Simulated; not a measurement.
# Simulated STM of 1T-GeBr2, 2 layers, AB, part 4 of 4

What would an STM show on 1T-GeBr2, 2 layers, AB at several biases?

Plane-wave DFT, PBE-D4, built-in PAW (the session's first sound run).

So far, ionisation energy, upper face (eV): step 3 (band densities for the images, PBE D4) 6.43; step 4 (another functional: hamiltonian.xc = "lda") 6.68; step 5 (another functional: hamiltonian.xc = "r2scan") 6.68; step 6 (another functional: hamiltonian.xc = "hse06") 7.04.

### Step 7. Varying the input

This step: plane-wave DFT, PBE-D4, built-in PAW; Tersoff-Hamann images.

A run with a changed input: it repeats the earlier run that gave the images with kpoints.mp_grid.grid from [24, 24, 1] to [5, 5, 1]; its output block differs too.

input.yaml

```yaml
crystal:
  lattice:
    - [4.0003146251, 0.0, 0.0]
    - [-2.0001573126, 3.4643740885, 0.0]
    - [0.0, 0.0, 26.679829295]
  atoms:
    - { symbol: Br, position: [0.6666666667, 0.3333333333, 0.3185927431] }
    - { symbol: Ge, position: [0.0, 0.0, 0.3796114603] }
    - { symbol: Br, position: [0.3333333333, 0.6666666667, 0.4405446396] }
    - { symbol: Br, position: [0.0, 0.0, 0.5594553604] }
    - { symbol: Ge, position: [0.3333333333, 0.6666666667, 0.6203885397] }
    - { symbol: Br, position: [0.6666666667, 0.3333333333, 0.6814072569] }
kpoints:
  mp_grid: { grid: [5, 5, 1] }
hamiltonian:
  xc: pbe
  dispersion: d4
scf:
  occupations: { method: fermi_dirac, width: 0.05 }
  convergence: { dr2_threshold: 1.0e-09 }
  n_extra_bands: 13
efield:
  axis: 3
  dipole_correction: true
  ramp_position: 0.97
  ramp_width: 0.06
output:
  band_densities: [{ e_range: [-1.5, 0] }, { e_range: [0, 1.5] }]
  write_potential: true
  write_density: true
  volumetric_format: npy
```

On the command line:

```bash
$ dft run input.yaml --threads 4 --pin off --max-ram 12288MiB --backend cpu --events-out ev --progress --plain --runs-dir out
```

Numbers of over 12 decimals in the logs are rounded to 6 here.

The program printed:

```text
[...]
Crystal: 6 atoms, lattice volume = 369.745 Å³
Basis set: ecut = 420 eV, 7289 PW (Γ)
Bands: 41, of which v1, the nominal top of the filled ones, is band 28 counted from 1 (27 counted from 0)
Symmetry: 6 space group operations
k-points: 5 of 25 (time reversal used)
[...]
SCF iter   1: F=—  HF=-19727.516244 eV  |F-HF|=—  |Δ(HF+E_count)|=         —  Δρ=1.06e-3  dr2=1.89e-2  ethr=1.77e-3  p=0.000 e·Å  D=1.76e-14 V/Å  ΔV_dip=-0.00 eV  dr2_dipole=5.47e-8  V_vac-E_F(+/−)=5.49/5.49 eV  ⟨swp⟩=8.4  Hψ=1056  notcnv=0  defer=1
[...]
SCF iter  10: F=-19727.516859 eV  HF=-19727.516859 eV  |F-HF|=1.67e-10  |Δ(HF+E_count)|=   8.13e-9  Δρ=2.74e-7  dr2=4.26e-10  ethr=1.79e-12  p=0.000 e·Å  D=5.67e-7 V/Å  ΔV_dip=-0.00 eV  dr2_dipole=2.05e-11  V_vac-E_F(+/−)=5.24/5.24 eV  ⟨swp⟩=12.4  Hψ=948  notcnv=0
[...]
SCF 1 converged in 10 iterations: F = -19727.516859 eV  dr2 = 4.26e-10
[...]
SCF converged after 10 iterations
Free energy (F): -19727.516859 eV
[...]
Internal energy: -19727.516859 eV  (E = F + TS)
E sigma→0 (E₀):  -19727.516859 eV
Fermi energy:    -0.484036 eV
Dipole field:    D = -0.000004 V/Å  (p = -0.000008 e·Å, saw-weighted, corrected)
Work function:   Φ+ = 5.2380 eV   Φ− = 5.2378 eV
[...]
--- Band table (eV; the first three rows and the last of 5) ---
  k-point 0: bands = [... 24 lower, -2.9456, -2.9456, -2.4404, -1.8689, 0.6187, 0.7411, 1.8338, 1.8338, ... 9 higher]
  k-point 1: bands = [... 24 lower, -2.9632, -2.8760, -1.7735, -1.7431, 1.2151, 1.4542, 2.0818, 2.1687, ... 9 higher]
  k-point 2: bands = [... 24 lower, -3.1022, -3.0145, -2.4547, -2.1991, 1.4512, 1.6691, 2.4533, 2.5861, ... 9 higher]
  k-point 4: bands = [... 24 lower, -3.2842, -3.1613, -2.0559, -1.8477, 2.1520, 2.1808, 2.3542, 2.4436, ... 9 higher]
--- Band densities, each state counted as filled ---
  window                                       electrons  max residual (eV)  cut levels
  e_range: [-1.5, 0]                            2.480000             2.4e-6           0
  e_range: [0, 1.5]                             0.160000             1.4e-5           0
```

Run time: 2.1 s. Hardware: 4 threads of Arm Neoverse V2, shared host; peak memory 0.64 GiB.

| quantity | this run | earlier run | difference |
| --- | --- | --- | --- |
| ionisation energy, upper face (eV) | 6.453 | 6.435 | 0.019 |
| electron affinity, upper face (eV) | 4.135 | 4.137 | -0.0013 |
| gap on the k-mesh (eV) | 2.318 | 2.298 | 0.020 |
| decay constant at -1.5 V (Å⁻¹) | 1.405 | 1.384 | 0.021 |
| corrugation at -1.5 V, setpoint from 3 Å (Å) | 0.7547 | 0.6554 | 0.099 |
| decay constant at +1.5 V (Å⁻¹) | 0.9871 | 0.9701 | 0.017 |
| corrugation at +1.5 V, setpoint from 3 Å (Å) | 0.1530 | 0.1236 | 0.029 |

What moves beyond 0.01 in its unit (for the dipole 0.5 % and 5e-5 e·Å, for corrugations under 0.1 Å a tenth of their size): corrugation at -1.5 V, setpoint from 3 Å (+0.0993 Å), corrugation at +1.5 V, setpoint from 3 Å (+0.0294 Å), decay constant at -1.5 V (+0.0215 Å⁻¹), gap on the k-mesh (+0.0199 eV) and ionisation energy, upper face (+0.0185 eV), among others.

The change shows in the results, which are not taken further.

### Step 8. A changed input

Another changed input: it repeats the earlier run that gave the images with efield.dipole_correction from true to false and efield.amplitude to 0.05; its output block differs too.

input.yaml, as its differences from that of step 7:

```diff
@@ -13,3 +13,3 @@
 kpoints:
-  mp_grid: { grid: [5, 5, 1] }
+  mp_grid: { grid: [24, 24, 1] }
 hamiltonian:
@@ -23,5 +23,6 @@
   axis: 3
-  dipole_correction: true
+  dipole_correction: false
   ramp_position: 0.97
   ramp_width: 0.06
+  amplitude: 0.05
 output:
```

The program printed:

```text
[...]
Crystal: 6 atoms, lattice volume = 369.745 Å³
Basis set: ecut = 420 eV, 7289 PW (Γ)
Bands: 41, of which v1, the nominal top of the filled ones, is band 28 counted from 1 (27 counted from 0)
Symmetry: 6 space group operations
k-points: 61 of 576 (time reversal used)
[...]
SCF iter   1: F=—  HF=-19727.529797 eV  |F-HF|=—  |Δ(HF+E_count)|=         —  Δρ=1.34e-3  dr2=4.60e-2  ethr=1.77e-3  p=0.000 e·Å  V_vac-E_F(+/−)=6.03/4.81 eV  ⟨swp⟩=8.8  Hψ=13025  notcnv=0  defer=33
[...]
SCF iter  10: F=-19727.526012 eV  HF=-19727.526012 eV  |F-HF|=1.09e-10  |Δ(HF+E_count)|=   4.66e-9  Δρ=1.39e-7  dr2=9.00e-11  ethr=1.79e-12  p=0.059 e·Å  V_vac-E_F(+/−)=5.74/4.59 eV  ⟨swp⟩=12.9  Hψ=9933  notcnv=0
[...]
SCF 1 converged in 10 iterations: F = -19727.526012 eV  dr2 = 9.00e-11
[...]
SCF converged after 10 iterations
Free energy (F): -19727.526012 eV
[...]
Internal energy: -19727.526012 eV  (E = F + TS)
E sigma→0 (E₀):  -19727.526012 eV
Fermi energy:    -0.434125 eV
Dipole field:    D = 0.029038 V/Å  (p = 0.059334 e·Å, saw-weighted)
Work function:   not extracted (applied field tilts the vacuum); planar V_es + V_field profile in the machine report
[...]
--- Band table (eV; the first three rows and the last of 61) ---
  k-point 0: bands = [... 24 lower, -2.9073, -2.9073, -2.4455, -1.8651, 0.5928, 0.7652, 1.7785, 1.7785, ... 9 higher]
  k-point 1: bands = [... 24 lower, -2.9482, -2.8820, -2.3220, -1.8274, 0.6659, 0.8321, 1.7565, 1.7984, ... 9 higher]
  k-point 2: bands = [... 24 lower, -2.9840, -2.8489, -2.1043, -1.7498, 0.8527, 1.0055, 1.7087, 1.8548, ... 9 higher]
  k-point 60: bands = [... 24 lower, -3.3406, -3.2660, -1.9040, -1.7863, 2.1739, 2.2908, 2.4089, 2.5522, ... 9 higher]
--- Band densities, each state counted as filled ---
  window                                       electrons  max residual (eV)  cut levels
  e_range: [-1.5, 0]                            2.079861             4.9e-6           0
  e_range: [0, 1.5]                             0.194444             2.0e-4           0
```

Elapsed: 22 s, on 4 threads; peak memory 1.3 GiB; 86 s of CPU time.

| quantity | this run | earlier run | difference |
| --- | --- | --- | --- |
| dipole along the normal (e·Å) | 0.05933 | 7.31e-6 | 0.059 |
| gap on the k-mesh (eV) | 2.241 | 2.298 | -0.057 |
| decay constant at -1.5 V (Å⁻¹) | 1.424 | 1.384 | 0.040 |
| corrugation at -1.5 V, setpoint from 3 Å (Å) | 0.6012 | 0.6554 | -0.054 |
| decay constant at +1.5 V (Å⁻¹) | 1.012 | 0.9701 | 0.042 |
| corrugation at +1.5 V, setpoint from 3 Å (Å) | 0.1226 | 0.1236 | -0.0010 |

The applied field differs between the two, so the dipoles differ in any case.

With the dipole correction off, the periodic images add a field of their own to the typed one.

Besides the dipole, what moves beyond 0.01 in its unit (for the dipole 0.5 % and 5e-5 e·Å, for corrugations under 0.1 Å a tenth of their size): gap on the k-mesh (-0.0574 eV), corrugation at -1.5 V, setpoint from 3 Å (-0.0542 Å), decay constant at +1.5 V (+0.0417 Å⁻¹) and decay constant at -1.5 V (+0.0404 Å⁻¹).

These numbers are not those of the isolated slab.

### Step 9. Outcome

```json
{
  "ionisation energy, upper face": "6.43 eV",
  "filled states, sample bias -1.5 V, setpoint the mean density at 3 Å": "corrugation 0.66 Å, highest over Br",
  "filled states, sample bias -1.5 V, setpoint the mean density at 5 Å": "corrugation 0.16 Å, highest over Br",
  "filled states, sample bias -2.5 V, setpoint the mean density at 3 Å": "corrugation 0.44 Å, highest over Br",
  "filled states, sample bias -2.5 V, setpoint the mean density at 5 Å": "corrugation 0.15 Å, highest over Br",
  "empty states, sample bias +1.5 V, setpoint the mean density at 3 Å": "corrugation 0.12 Å, highest over Ge",
  "empty states, sample bias +1.5 V, setpoint the mean density at 5 Å": "corrugation 0.0090 Å, too flat to name a site",
  "empty states, sample bias +2.5 V, setpoint the mean density at 3 Å": "corrugation 0.35 Å, highest over Br",
  "empty states, sample bias +2.5 V, setpoint the mean density at 5 Å": "corrugation 0.098 Å, highest over Br"
}
```

**Reading.** The bright spots lie over Br in the filled states and over Ge or, by bias and height, over Br in the empty states, with corrugations from 0.0090 to 0.66 Å. Between 3 and 5 Å the density falls as exp(−2κz) with κ from 0.97 to 1.43 Å⁻¹, so the current drops by a factor of 7.0 to 17 per ångström. Biases count from the Fermi level of the run, which lies in the gap, so windows that don't reach a band edge give no image. The Tersoff-Hamann model takes an s-wave tip and leaves out forces between tip and sample. Spin-orbit coupling is left out.

[Logs are printed without paths, hosts, clocks, repeated set-up lines and the standing remarks that a program may print on its own settings, such as how far it seeks lower states.]

[Hosts, paths, dates, database ids (printed as entryN), source tags and the programs' standing remarks are cut or masked in the printed files.]
